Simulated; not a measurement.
# Electroresistance of Pt/BeO/Rh, part 6 of 6

Both polarities of the barrier in Pt/BeO/Rh, relaxed and compared. The lower electrode is Pt fcc(111), the upper one Rh fcc(111); the barrier is BeO wurtzite(0001) (whole bilayers). In the first transport cell, after relaxation, the nearest pair of electrode and barrier is Pt–O at 2.21 Å, along the normal, at the lower face and Rh–Be at 2.49 Å, along the normal, at the upper one. All share a net of side 2.807 Å, which strains the lower electrode by +0.0 %, the upper one by +3.6 % and the barrier by +3.6 %, against typed lattice constants near PBE's. The first steps treat the bulk electrodes alone.

PBE DFT, plane waves, PAW files (the session's first sound run).

So far. Step 9 (Conductance on a fine mesh, polarity Be face on the …): G = 9.1e10 S/m² (1/G = 11.0 Ω µm²), 0.31 times the step before of this kind. The largest error estimate is 32 %, from the mesh across the current. In the worse lead the potential repeats within 15 meV, which the program lets pass, though it still puts 19 % of error on the junction's conductance through them. Step 10 (Electroresistance): The two conductances carry error estimates of up to 42 % and 32 %, which the ratio inherits.

## Step 11: The same cell, other settings

This step: PBE DFT, plane waves, PAW files; ballistic transmission by layer matching between semi-infinite leads; changed: output.transmission.e_range = [-0.02, 0.02], output.transmission.de = 0.01.

System of this step: Pt/BeO/Rh. The cell holds 24 atoms: 8 Pt, 4 O, 4 Be and 8 Rh. Its edges and angles: a = 2.807 Å, b = 2.807 Å, c = 56.880 Å, α = 90.0°, β = 90.0°, γ = 120.0°. Regions: left electrode, 8 atoms (8 Pt); barrier, 8 atoms (4 O and 4 Be); right electrode, 8 atoms (8 Rh). Vacuum lies along c.

This run repeats an earlier one, its twin (the spectrum run, 8 atomic planes between the electrodes, O face on the lower electrode), with two settings changed (output.transmission.e_range, output.transmission.de; files written aside). The setting was drawn as a possible misstep, on purpose. Where the input is shown as a difference, that is against the step before, not the twin.

input.yaml

```yaml
crystal:
  lattice:
    - [2.807, 0.0, 0.0]
    - [-1.4035, 2.4309333084, 0.0]
    - [0.0, 0.0, 56.8796858633]
  atoms:
    - { symbol: Pt, position: [0.66666667, 0.33333333, 0.1230667838] }
    - { symbol: Pt, position: [0.0, 0.0, 0.1634034628] }
    - { symbol: Pt, position: [0.33333333, 0.66666667, 0.2037401419] }
    - { symbol: Pt, position: [0.66666667, 0.33333333, 0.244076821] }
    - { symbol: Pt, position: [0.0, 0.0, 0.2844135] }
    - { symbol: Pt, position: [0.33333333, 0.66666667, 0.3247501791] }
    - { symbol: Pt, position: [0.66666667, 0.33333333, 0.3650868582] }
    - { symbol: Pt, position: [0.0, 0.0, 0.4054918685] }
    - { symbol: O, position: [0.0, 0.0, 0.4443593928] }
    - { symbol: Be, position: [0.33333333, 0.66666667, 0.4518846841] }
    - { symbol: O, position: [0.33333333, 0.66666667, 0.4817934027] }
    - { symbol: Be, position: [0.0, 0.0, 0.4901998713] }
    - { symbol: O, position: [0.0, 0.0, 0.5199256324] }
    - { symbol: Be, position: [0.33333333, 0.66666667, 0.5283383547] }
    - { symbol: O, position: [0.33333333, 0.66666667, 0.5581808014] }
    - { symbol: Be, position: [0.0, 0.0, 0.5664208579] }
    - { symbol: Rh, position: [0.0, 0.0, 0.6101338262] }
    - { symbol: Rh, position: [0.33333333, 0.66666667, 0.6479411192] }
    - { symbol: Rh, position: [0.66666667, 0.33333333, 0.6861064687] }
    - { symbol: Rh, position: [0.0, 0.0, 0.7242718182] }
    - { symbol: Rh, position: [0.33333333, 0.66666667, 0.7624371677] }
    - { symbol: Rh, position: [0.66666667, 0.33333333, 0.8006025172] }
    - { symbol: Rh, position: [0.0, 0.0, 0.8387678667] }
    - { symbol: Rh, position: [0.33333333, 0.66666667, 0.8769332162] }
kpoints:
  mp_grid: { grid: [12, 12, 1] }
scf:
  occupations: { method: fermi_dirac, width: 0.1 }
  max_iter: 150
hamiltonian:
  xc: pbe
output:
  transmission:
    kmesh: [18, 18]
    e_range: [-0.02, 0.02]
    de: 0.01
    leads: [[3, 4], [20, 21]]
  dos: { projected: true, e_range: [-6, 5], de: 0.05 }
  write_potential: true
  write_density: true
  volumetric_format: npy
```

Command:

```console
$ dft run input.yaml --threads 4 --pin off --max-ram 12288MiB --backend cpu --events-out ev --progress --plain --runs-dir out
```

Numbers of over 12 decimals in the logs are rounded to 6 here.

The log of the run:

```text
[...]
Crystal: 24 atoms, lattice volume = 388.126 Å³
Basis set: ecut = 420 eV, 7667 PW (Γ)
Bands: 188, of which v1, the nominal top of the filled ones, is band 156 counted from 1 (155 counted from 0)
Symmetry: 6 space group operations
[...]
k-points: 19 of 144 (time reversal used)
[...]
SCF iter   1: F=—  HF=-154058.306055 eV  |F-HF|=—  |Δ(HF+E_count)|=         —  Δρ=5.70e-2  dr2=2.44e3  ethr=1.77e-3  ⟨swp⟩=6.9  Hψ=14226  notcnv=0  defer=121
[...]
SCF iter  12: F=-154056.093426 eV  HF=-154056.093426 eV  |F-HF|=1.32e-8  |Δ(HF+E_count)|=  6.98e-10  Δρ=1.14e-6  dr2=1.47e-8  ethr=3.21e-11  ⟨swp⟩=11.5  Hψ=11034  notcnv=0
SCF 1 converged in 12 iterations: F = -154056.093426 eV  dr2 = 1.47e-8
[...]
transmission: 183 of 1813 steps passed
transmission: 363 of 1813 steps passed
[...]
transmission: 1813 of 1813 steps passed
[...]
SCF converged after 12 iterations
Free energy (F): -154056.093426 eV
[...]
Internal energy: -154055.190550 eV  (E = F + TS)
E sigma→0 (E₀):  -154055.641988 eV
Entropy (-TS):   -0.902877 eV (-37.620 meV/atom)
Fermi energy:    13.435279 eV
[...]
--- Band table (eV; the first three rows and the last of 19) ---
  k-point 0: bands = [... 152 lower, 12.4498, 12.4526, 12.4526, 12.5824, 12.5824, 12.6574, 12.6574, 12.8528, ... 28 higher]
  k-point 1: bands = [... 152 lower, 12.4547, 12.4577, 12.4659, 12.5133, 12.6405, 12.6681, 12.7336, 12.7874, ... 28 higher]
  k-point 2: bands = [... 152 lower, 12.2154, 12.3308, 12.4008, 12.4962, 12.5531, 12.5774, 12.6989, 12.8874, ... 28 higher]
  k-point 18: bands = [... 152 lower, 13.3788, 13.5101, 13.5661, 13.5817, 13.6369, 13.7835, 13.7973, 13.8276, ... 28 higher]
--- Transmission ---
  basis      : 61 plane waves across, 49 finite elements along
  points     : 37, standing for a mesh of 18 x 18
[...]
channels       : 1.830247e0 a spin
[...]
slowest decay  : 0.1748 /Å at (0.3333, 0.3333)
[...]
channels       : 1.833333e0 a spin
[...]
junction   : crystal 0 to crystal 1, 15.73 to 41.58 Å
    transmission   : 3.034922e-4 a spin
[...]
```

The job ended after 98 s (4 threads of Intel Xeon Platinum 8259CL at 2.50GHz (Skylake/Cascade Lake), shared host; peak memory 2.6 GiB; 5.9 min of CPU time).

This number moved little. The transmission at the Fermi level, both spins, is 6.1e-4 against 6.1e-4 in the twin: no change within 1 %, at 0.56 times the CPU time.

Side by side:

```csv
quantity,this run,sound run,difference
"transmission at the Fermi level (a spin, zone mean)",3.035e-4,3.035e-4,2.7e-8
```

## Step 12: Summary of results

- conductance, O face on the lower electrode: 2.9e11 S/m²
- conductance, Be face on the lower electrode: 9.1e10 S/m²

What this shows: The two polarities differ in conductance by a factor of 3.2, the better conductor being «O face on the lower electrode», by more than the error estimates. The ratio includes whatever the relaxation rebuilt at the faces. The polarity here is that of growth: the two cells are two junctions, and whether a field could switch one into the other isn't tested. The distance between the electrodes differs too: it is 11.64 against 11.52 Å. The program's largest error estimate on these conductances is 42 %, from the leads' potential steps, in the run that gave 2.9e11 S/m². No spin-orbit coupling, phonons, disorder or image charges enter; the interfaces are ordered, one cell wide and lattice-matched by strain. Semilocal gaps are too small, which can bring a band edge of the barrier nearer to the Fermi level than it is.

[Logs are printed without paths, hosts, clocks, repeated set-up lines and the standing remarks that a program may print on its own settings, such as how far it seeks lower states.]

[Hosts, paths, dates, database ids (printed as entryN), source tags and the programs' standing remarks are cut or masked in the printed files.]
